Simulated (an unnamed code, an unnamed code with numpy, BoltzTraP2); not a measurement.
## Strain and the band edges of LiScSe2 (invented, CuAu-ordered zincblende type)

What does a small strain do to the gap and valleys of LiScSe2 (invented, CuAu-ordered zincblende type)? The cell was relaxed beforehand at this level; its volume lies 16.9 % under that of the starting entry.

Calculated with the unnamed code; DFT PBE, scalar-relativistic, plane waves, PAW.

This is a report of a sequence of runs, with most program output left out.

### Step 1. The structure

Symmetry: P-4m2, No. 115, tetragonal system. The conventional cell has a = 4.208 Å, b = 4.208 Å, c = 6.027 Å, α = 90.00°, β = 90.00°, γ = 90.00°. Li has 4 Se at 2.59 Å nearest. Nearest to Sc lie 4 Se at 2.58 Å. Se has 2 Sc at 2.58 Å and 2 Li at 2.59 Å nearest. Farther neighbours and most contacts between anions are not listed.

### Step 2. Tight relaxation

The runs that follow take small differences, which need a base closer to rest than an ordinary relaxation gives.

The input, input.yaml:

```yaml
crystal:
  lattice:
    - [4.2081819214, 0.0, 0.0]
    - [0.0, 4.2081819214, 0.0]
    - [0.0, 0.0, 6.0269285163]
  atoms:
    - { symbol: Li, position: [0.0, 0.0, 0.0] }
    - { symbol: Sc, position: [0.5, 0.5, 0.5] }
    - { symbol: Se, position: [0.0, 0.5, 0.2518922572] }
    - { symbol: Se, position: [0.5, 0.0, 0.7481077428] }
kpoints:
  mp_grid: { grid: [6, 6, 6] }
hamiltonian:
  xc: pbe
scf:
  occupations: { method: fixed }
output:
  forces: true
  stress: true
  eigenvalues: true
relax:
  adjacent_minimum: "off"
  f_tol: 0.001
  max_steps: 60
  cell: { stress_tol: 0.01 }
```

Started as:

```bash
$ dft run input.yaml --threads 2 --pin off --max-ram 5120MiB --backend cpu --events-out ev --progress --plain --runs-dir out
```

Wall time 20 s (2 threads of Arm Neoverse V2, shared host); peak memory 0.41 GiB; 40 s of CPU time.

Little changed from the start: no atom moved by 0.005 Å and no cell edge by 0.1 %.

Numbers from this step:

```
free energy                         : -13284.3736 eV
pressure                            : -5.51e-4 GPa
energy per atom                     : -3321.0934 eV
volume per atom                     : 26.70 Å³
VBM k                               : 0, 0, -0.5
CBM k                               : 0.3333, -0.5, 0
gap on the ground-state mesh        : 2.410 eV
direct gap on the ground-state mesh : 2.836 eV
```

### Step 3. Curvature at the band edges

Central differences along 13 directions give the curvature at each extremum. Two step lengths are used, which the caption names.

The input, input.yaml:

```yaml
crystal:
  lattice:
    - [4.2094025583, 0.0, 0.0]
    - [0.0, 4.2094025583, 0.0]
    - [0.0, 0.0, 6.0285056641]
  atoms:
    - { symbol: Li, position: [0.0, 0.0, 0.0] }
    - { symbol: Sc, position: [0.5, 0.5, 0.5] }
    - { symbol: Se, position: [0.0, 0.5, 0.2519319851] }
    - { symbol: Se, position: [0.5, 0.0, 0.7480680149] }
kpoints:
  mp_grid: { grid: [6, 6, 6] }
hamiltonian:
  xc: pbe
scf:
  occupations: { method: gaussian, width: 0.01 }
  n_extra_bands: 10
output:
  eigenvalues: true
  eigenstates:
    kpoints:
      - [0.386041981, -0.5, 0.0]
      - [0.391401558, -0.5, 0.0]
      - [0.386041981, -0.494640422, 0.0]
      - [0.386041981, -0.5, 0.007675732]
      - [0.389831774, -0.496210206, 0.0]
      - [0.389831774, -0.503789794, 0.0]
      - [0.389831774, -0.5, 0.005427562]
      - [0.389831774, -0.5, -0.005427562]
      [... 204 more points cut here ...]
checkpoint:
  read: start.run
  write: ck
  compress: false
  write_wavefunctions: false
  write_every: 100000
```

The job ended after 26 s (2 threads; peak memory 0.59 GiB).

Numbers from this step:

```yaml
gap: 2.383 eV
least_direct_gap_at_the_extrema: 2.836 eV
```

Principal masses from central differences at 0.008 and 0.03 1/Å; none where several bands meet, where no mass tensor could be fitted or where the gap at the point is too small for a parabola. Band extrema:

| band | point | k1 | k2 | k3 | valleys in the zone | degeneracy | E - E_VBM (eV) | direct gap there (eV) | m1 (m_e) | m2 (m_e) | m3 (m_e) | DOS mass of one valley (m_e) | conductivity mass (m_e) | non-parabolicity (1/eV) |
| --- | --- | --- | --- | --- | --- | --- | --- | --- | --- | --- | --- | --- | --- | --- |
| conduction | (0.39,-0.5,0) | 0.386 | -0.5 | 0 | 4 | 1 | 2.383 | 2.948 | 0.991 | 1.75 | 2.51 | 1.63 | 1.52 | - |
| conduction | Z | 0 | 0 | -0.5 | 1 | 1 | 2.836 | 2.836 | 7.02 | 7.02 | 9.01 | 7.63 | 7.58 | - |
| valence | Z | 0 | 0 | -0.5 | 1 | 2 | 0 | 2.836 | - | - | - | - | - | - |
| valence | M | -0.5 | -0.5 | 0 | 1 | 1 | -0.5616 | 2.985 | 1.09 | 14.4 | 14.4 | 6.08 | 2.83 | - |

The refined gap is 2.383 eV, 27 meV under the value on the ground-state mesh, which misses an extremum.

### Step 4. Strained cell: uniform, +0.5 %

Uniform scaling of the cell gives the volume potentials and the stiffness against it.

The cell differs from the one that the last finished run ended in (a 4.209 → 4.230 Å, b 4.209 → 4.230 Å, c 6.029 → 6.059 Å).

The input, input.yaml:

```yaml
crystal:
  lattice:
    - [4.2304495711, 0.0, 0.0]
    - [0.0, 4.2304495711, 0.0]
    - [0.0, 0.0, 6.0586481924]
  atoms:
    - { symbol: Li, position: [0.0, 0.0, 0.0] }
    - { symbol: Sc, position: [0.5, 0.5, 0.5] }
    - { symbol: Se, position: [0.0, 0.5, 0.2519319851] }
    - { symbol: Se, position: [0.5, 0.0, 0.7480680149] }
kpoints:
  mp_grid: { grid: [6, 6, 4] }
hamiltonian:
  xc: pbe
scf:
  occupations: { method: gaussian, width: 0.01 }
  n_extra_bands: 8
output:
  forces: true
  stress: true
  eigenvalues: true
  eigenstates:
    kpoints:
      - [-0.386041981, 0.5, 0.0]
      - [0.5, -0.386041981, 0.0]
      - [0.0, 0.0, 0.5]
      - [0.0, 0.0, 0.5]
  write_potential: true
  volumetric_format: npy
relax:
  adjacent_minimum: "off"
  f_tol: 0.002
  max_steps: 30
```

Elapsed: 16 s, on 2 threads; peak memory 0.4 GiB; 31 s of CPU time.

Step by step:

| step | energy less that of the first step (eV) | largest force component (eV/Å) |
| --- | --- | --- |
| 1 | 0.0000 | 0.0779 |
| 2 | -0.0004 | 0.0552 |
| 3 | -0.0009 | 0.0003 |
| 4 | -0.0009 | 0.0004 |

Forces are held to the 8 operations that the run works with; a distortion that breaks them can't arise in this run.

The atoms that moved most (Å):

| atom | dx | dy | dz | length |
| --- | --- | --- | --- | --- |
| Se4 | 0.000 | 0.000 | -0.011 | 0.011 |
| Se3 | 0.000 | 0.000 | 0.011 | 0.011 |

Final coordinates:

```xyz
4
Lattice="4.2304 0.0000 0.0000 0.0000 4.2304 0.0000 0.0000 0.0000 6.0586" Properties=species:S:1:pos:R:3 pbc="T T T"
Li    0.0000    0.0000    0.0000
Sc    2.1152    2.1152    3.0293
Se    0.0000    2.1152    1.5376
Se    2.1152    0.0000    4.5211
```

From the run's Fermi level; bands 1 to 23 are filled. Levels at the listed points:

| k1 | k2 | k3 | band 21 (eV) | band 22 (eV) | band 23 (eV) | band 24 (eV) | band 25 (eV) | band 26 (eV) |
| --- | --- | --- | --- | --- | --- | --- | --- | --- |
| -0.386 | 0.5 | 0 | -1.974 | -1.919 | -1.751 | 1.176 | 1.326 | 2.103 |
| 0.5 | -0.386 | 0 | -1.974 | -1.919 | -1.751 | 1.176 | 1.326 | 2.103 |
| 0 | 0 | 0.5 | -2.338 | -1.207 | -1.207 | 1.624 | 1.873 | 2.698 |
| 0 | 0 | 0.5 | -2.338 | -1.207 | -1.207 | 1.624 | 1.873 | 2.698 |

The pressure is -0.47 GPa.

### Step 5. Strained cell: uniform, -0.5 %

The same strain reversed: the difference of the two runs gives the linear term.

The cell differs from the one that the last finished run ended in (a 4.230 → 4.188 Å, b 4.230 → 4.188 Å, c 6.059 → 5.998 Å).

Edit input.yaml of step 4 so:

```diff
@@ -2,5 +2,5 @@
   lattice:
-    - [4.2304495711, 0.0, 0.0]
-    - [0.0, 4.2304495711, 0.0]
-    - [0.0, 0.0, 6.0586481924]
+    - [4.1883555455, 0.0, 0.0]
+    - [0.0, 4.1883555455, 0.0]
+    - [0.0, 0.0, 5.9983631358]
   atoms:
```

Run time: 16 s. Hardware: 2 threads; peak memory 0.4 GiB.

Step by step:

| step | energy less that of the first step (eV) | largest force component (eV/Å) |
| --- | --- | --- |
| 1 | 0.0000 | 0.0825 |
| 2 | -0.0006 | 0.0498 |
| 3 | -0.0009 | 0.0006 |
| 4 | -0.0009 | 0.0005 |

The run keeps the 8 symmetry operations that it works with, so distortions that break them were not tested.

The atoms that moved most (Å):

| atom | dx | dy | dz | length |
| --- | --- | --- | --- | --- |
| Se3 | 0.000 | 0.000 | -0.011 | 0.011 |
| Se4 | 0.000 | 0.000 | 0.011 | 0.011 |

Final coordinates:

```
Li Sc Se
1.0
     4.18836    0.00000    0.00000
     0.00000    4.18836    0.00000
     0.00000    0.00000    5.99836
Li Sc Se
1 1 2
Cartesian
  0.0000 0.0000 0.0000
  2.0942 2.0942 2.9992
  0.0000 2.0942 1.5002
  2.0942 0.0000 4.4982
```

From the run's Fermi level; bands 1 to 23 are filled. Levels at the listed points:

| k1 | k2 | k3 | band 21 (eV) | band 22 (eV) | band 23 (eV) | band 24 (eV) | band 25 (eV) | band 26 (eV) |
| --- | --- | --- | --- | --- | --- | --- | --- | --- |
| -0.386 | 0.5 | 0 | -2.004 | -1.968 | -1.788 | 1.179 | 1.347 | 2.156 |
| 0.5 | -0.386 | 0 | -2.004 | -1.968 | -1.788 | 1.179 | 1.347 | 2.156 |
| 0 | 0 | 0.5 | -2.354 | -1.202 | -1.202 | 1.639 | 1.924 | 2.705 |
| 0 | 0 | 0.5 | -2.354 | -1.202 | -1.202 | 1.639 | 1.924 | 2.705 |

The pressure is 0.50 GPa.

First to last step the energy falls by 0.001 eV; the largest move, 0.011 Å, is that of Se3 and 1 other atom alike.

### Step 6. Strained cell: along x, +0.5 %

A stretch along x gives the potentials and stresses for that axis.

The cell differs from the one that the last finished run ended in (a 4.188 → 4.230 Å, b 4.188 → 4.209 Å, c 5.998 → 6.029 Å).

Edit input.yaml of step 5 so:

```diff
@@ -2,5 +2,5 @@
   lattice:
-    - [4.1883555455, 0.0, 0.0]
-    - [0.0, 4.1883555455, 0.0]
-    - [0.0, 0.0, 5.9983631358]
+    - [4.2304495711, 0.0, 0.0]
+    - [0.0, 4.2094025583, 0.0]
+    - [0.0, 0.0, 6.0285056641]
   atoms:
```

The job ended after 25 s (2 threads; peak memory 0.44 GiB; 50 s of CPU time).

Relaxation path:

| step | energy less that of the first step (eV) | largest force component (eV/Å) |
| --- | --- | --- |
| 1 | 0.0000 | 0.0562 |
| 2 | -0.0002 | 0.0350 |
| 3 | -0.0003 | 0.0023 |
| 4 | -0.0003 | 0.0002 |

Forces are held to the 4 operations that the run works with; a distortion that breaks them can't arise in this run.

The relaxed structure:

```cif
data_structure
_symmetry_space_group_name_H-M 'P 1'
_symmetry_Int_Tables_number 1
_cell_length_a 4.2304
_cell_length_b 4.2094
_cell_length_c 6.0285
_cell_angle_alpha 90.000
_cell_angle_beta 90.000
_cell_angle_gamma 90.000
_cell_volume 107.35
loop_
_atom_site_label
_atom_site_type_symbol
_atom_site_fract_x
_atom_site_fract_y
_atom_site_fract_z
_atom_site_occupancy
Li1 Li 0.00000 0.00000 0.99956 1
Sc2 Sc 0.50000 0.50000 0.49947 1
Se3 Se 0.00000 0.50000 0.25298 1
Se4 Se 0.50000 0.00000 0.74799 1
```

From the run's Fermi level; bands 1 to 23 are filled. Levels at the listed points:

| k1 | k2 | k3 | band 21 (eV) | band 22 (eV) | band 23 (eV) | band 24 (eV) | band 25 (eV) | band 26 (eV) |
| --- | --- | --- | --- | --- | --- | --- | --- | --- |
| -0.386 | 0.5 | 0 | -1.977 | -1.942 | -1.762 | 1.175 | 1.328 | 2.125 |
| 0.5 | -0.386 | 0 | -1.992 | -1.928 | -1.763 | 1.169 | 1.327 | 2.115 |
| 0 | 0 | 0.5 | -2.338 | -1.231 | -1.196 | 1.625 | 1.883 | 2.708 |
| 0 | 0 | 0.5 | -2.338 | -1.231 | -1.196 | 1.625 | 1.883 | 2.708 |

### Step 7. Strained cell: along x, -0.5 %

The cell differs from the one that the last finished run ended in (a 4.230 → 4.188 Å).

Edit input.yaml of step 6 so:

```diff
@@ -2,3 +2,3 @@
   lattice:
-    - [4.2304495711, 0.0, 0.0]
+    - [4.1883555455, 0.0, 0.0]
     - [0.0, 4.2094025583, 0.0]
```

Elapsed: 26 s, on 2 threads; peak memory 0.44 GiB.

Relaxation path:

| step | energy less that of the first step (eV) | largest force component (eV/Å) |
| --- | --- | --- |
| 1 | 0.0000 | 0.0587 |
| 2 | -0.0002 | 0.0327 |
| 3 | -0.0003 | 0.0023 |
| 4 | -0.0003 | 0.0002 |

The run keeps the 4 symmetry operations that it works with, so distortions that break them were not tested.

The relaxed structure:

```
Li Sc Se
1.0
     4.18836    0.00000    0.00000
     0.00000    4.20940    0.00000
     0.00000    0.00000    6.02851
Li Sc Se
1 1 2
Direct
  0.00000 0.00000 0.00046
  0.50000 0.50000 0.50052
  0.00000 0.50000 0.25086
  0.50000 0.00000 0.74816
```

From the run's Fermi level; bands 1 to 23 are filled. Levels at the listed points:

| k1 | k2 | k3 | band 21 (eV) | band 22 (eV) | band 23 (eV) | band 24 (eV) | band 25 (eV) | band 26 (eV) |
| --- | --- | --- | --- | --- | --- | --- | --- | --- |
| -0.386 | 0.5 | 0 | -2.014 | -1.956 | -1.79 | 1.168 | 1.333 | 2.14 |
| 0.5 | -0.386 | 0 | -1.998 | -1.97 | -1.79 | 1.174 | 1.334 | 2.139 |
| 0 | 0 | 0.5 | -2.34 | -1.226 | -1.191 | 1.625 | 1.901 | 2.683 |
| 0 | 0 | 0.5 | -2.34 | -1.226 | -1.191 | 1.625 | 1.901 | 2.683 |

First to last step the energy falls by 0.000 eV; the largest move, 0.006 Å, is that of Se3.

### Step 8. Strained cell: along z, +0.5 %

A stretch along z gives the potentials and stresses for that axis.

The cell differs from the one that the last finished run ended in (a 4.188 → 4.209 Å, c 6.029 → 6.059 Å).

Edit input.yaml of step 7 so:

```diff
@@ -2,5 +2,5 @@
   lattice:
-    - [4.1883555455, 0.0, 0.0]
+    - [4.2094025583, 0.0, 0.0]
     - [0.0, 4.2094025583, 0.0]
-    - [0.0, 0.0, 6.0285056641]
+    - [0.0, 0.0, 6.0586481924]
   atoms:
```

Wall time 15 s (2 threads); peak memory 0.4 GiB; 29 s of CPU time.

From the run's Fermi level; bands 1 to 23 are filled. Levels at the listed points:

| k1 | k2 | k3 | band 21 (eV) | band 22 (eV) | band 23 (eV) | band 24 (eV) | band 25 (eV) | band 26 (eV) |
| --- | --- | --- | --- | --- | --- | --- | --- | --- |
| -0.386 | 0.5 | 0 | -1.995 | -1.946 | -1.778 | 1.175 | 1.333 | 2.137 |
| 0.5 | -0.386 | 0 | -1.995 | -1.946 | -1.778 | 1.175 | 1.333 | 2.137 |
| 0 | 0 | 0.5 | -2.34 | -1.202 | -1.202 | 1.623 | 1.891 | 2.673 |
| 0 | 0 | 0.5 | -2.34 | -1.202 | -1.202 | 1.623 | 1.891 | 2.673 |

### Step 9. Strained cell: along z, -0.5 %

The opposite sign, so that central differences cancel the even orders.

The cell differs from the one that the last finished run ended in (c 6.059 → 5.998 Å).

Edit input.yaml of step 8 so:

```diff
@@ -4,3 +4,3 @@
     - [0.0, 4.2094025583, 0.0]
-    - [0.0, 0.0, 6.0586481924]
+    - [0.0, 0.0, 5.9983631358]
   atoms:
```

It took 15 s on 2 threads; peak memory 0.4 GiB; 30 s of CPU time.

From the run's Fermi level; bands 1 to 23 are filled. Levels at the listed points:

| k1 | k2 | k3 | band 21 (eV) | band 22 (eV) | band 23 (eV) | band 24 (eV) | band 25 (eV) | band 26 (eV) |
| --- | --- | --- | --- | --- | --- | --- | --- | --- |
| -0.386 | 0.5 | 0 | -1.983 | -1.94 | -1.761 | 1.181 | 1.341 | 2.149 |
| 0.5 | -0.386 | 0 | -1.983 | -1.94 | -1.761 | 1.181 | 1.341 | 2.149 |
| 0 | 0 | 0.5 | -2.351 | -1.208 | -1.208 | 1.639 | 1.905 | 2.731 |
| 0 | 0 | 0.5 | -2.351 | -1.208 | -1.208 | 1.639 | 1.905 | 2.731 |

### Step 10. Deformation potentials

Levels of different cells share no zero. Differences between bands need none; single edges are taken against the potential at the nuclei and a deep semicore band.

This step: DFT PBE, scalar-relativistic, plane waves, PAW (unnamed code with numpy post-processing).

Numbers from this step:

| Property | Result |
| --- | --- |
| modulus for uniform scaling (Voigt) | 32.4 GPa |
| conduction volume potential | 1.893 eV, from the deepest semicore band |
| valence volume potential | 1.84 eV, from the deepest semicore band |
| longitudinal constants | 52.9, 52.9, 36.6 GPa, along x, y and z of the run's Cartesian frame, ions relaxed |
| effective acoustic potentials | 1.93, 3.41 eV, electrons and holes, as the scattering model takes them: the volume part, with a shear part where a uniaxial potential or b and d were obtained; below cubic symmetry the r.m.s. over the strain directions that were run, each counted once |
| bulk modulus | 31.7 GPa |
| volume deformation potential of the gap | 0.053 eV, dE_gap/dlnV |
| pressure coefficient of the gap | 8.1 meV/GPa |

Central differences at +-0.005; hydro per unit volume strain; mean over a degenerate set; potential at the nuclei: smooth potential under a Gaussian of 0.2 Å, mean over atoms; neither reference gives absolute potentials. Deformation, by row:

| strain | band | point | kx (Å⁻¹) | ky (Å⁻¹) | kz (Å⁻¹) | dE/d(strain), from the electrostatic potential at the nuclei (eV) | the same from the deepest semicore band (eV) | lowest branch less the mean (eV) | highest branch less the mean (eV) |
| --- | --- | --- | --- | --- | --- | --- | --- | --- | --- |
| hydro | conduction | (0.39,-0.5,0) | -0.576 | -0.746 | 0 | 1.335 | 1.893 | - | - |
| hydro | conduction | Z | 0 | 0 | -0.521 | 0.929 | 1.488 | - | - |
| hydro | valence | Z | 0 | 0 | -0.521 | 1.282 | 1.84 | 0 | 0 |
| xx | conduction | (0.39,-0.5,0) | -0.576 | -0.746 | 0 | 1.635 | 2.494 | - | - |
| xx | conduction | (0.39,-0.5,0) | -0.746 | -0.576 | 0 | 0.46 | 1.318 | - | - |
| xx | conduction | Z | 0 | 0 | -0.521 | 0.937 | 1.796 | - | - |
| xx | valence | Z | 0 | 0 | -0.521 | 0.402 | 1.261 | -3.554 | 3.554 |
| zz | conduction | (0.39,-0.5,0) | -0.576 | -0.746 | 0 | 1.912 | 1.868 | - | - |
| zz | conduction | Z | 0 | 0 | -0.521 | 0.92 | 0.876 | - | - |
| zz | valence | Z | 0 | 0 | -0.521 | 3.047 | 3.003 | 0 | 0 |

One per cent more volume, by uniform scaling, moves the gap of 2.38 eV by +1 meV.

### Step 11. What came out

| Item | Value |
| --- | --- |
| modulus for uniform scaling (Voigt) | 32.4 GPa |
| conduction volume potential | 1.893 eV, from the deepest semicore band |
| valence volume potential | 1.84 eV, from the deepest semicore band |
| longitudinal constants | 52.9, 52.9, 36.6 GPa, along x, y and z of the run's Cartesian frame, ions relaxed |
| effective acoustic potentials | 1.93, 3.41 eV, electrons and holes, as the scattering model takes them: the volume part, with a shear part where a uniaxial potential or b and d were obtained; below cubic symmetry the r.m.s. over the strain directions that were run, each counted once |
| bulk modulus | 31.7 GPa |
| volume deformation potential of the gap | 0.053 eV, dE_gap/dlnV |
| pressure coefficient of the gap | 8.1 meV/GPa |

The gap changes by 0.05 eV per unit of uniform volume strain, and by 8 meV per GPa of hydrostatic pressure. The gap hardly moves with uniform scaling of the cell. Pressure strains the axes unevenly, so the pressure coefficient follows from the strain along each axis and is not the volume potential over the bulk modulus. Differences between bands need no reference. Shifts of a single edge depend on the reference, and neither one used here is absolute. Spin–orbit coupling is left out, which can shift and split bands of the heavier elements. The structure was built on a prototype and is not known to exist; its stability against other structures was not tested. Below cubic symmetry pressure strains the axes unequally, so the pressure coefficient is built from the potentials along the axes and differs from −a/B.

[Launcher and loader lines and one remark on files are left out of these logs.]

[Logs are printed without paths, hosts, clocks, repeated set-up lines and the standing remarks that a program may print on its own settings, such as how far it seeks lower states.]

[Hosts, paths, dates, database ids (printed as entryN), source tags and the programs' standing remarks are cut or masked in the printed files.]
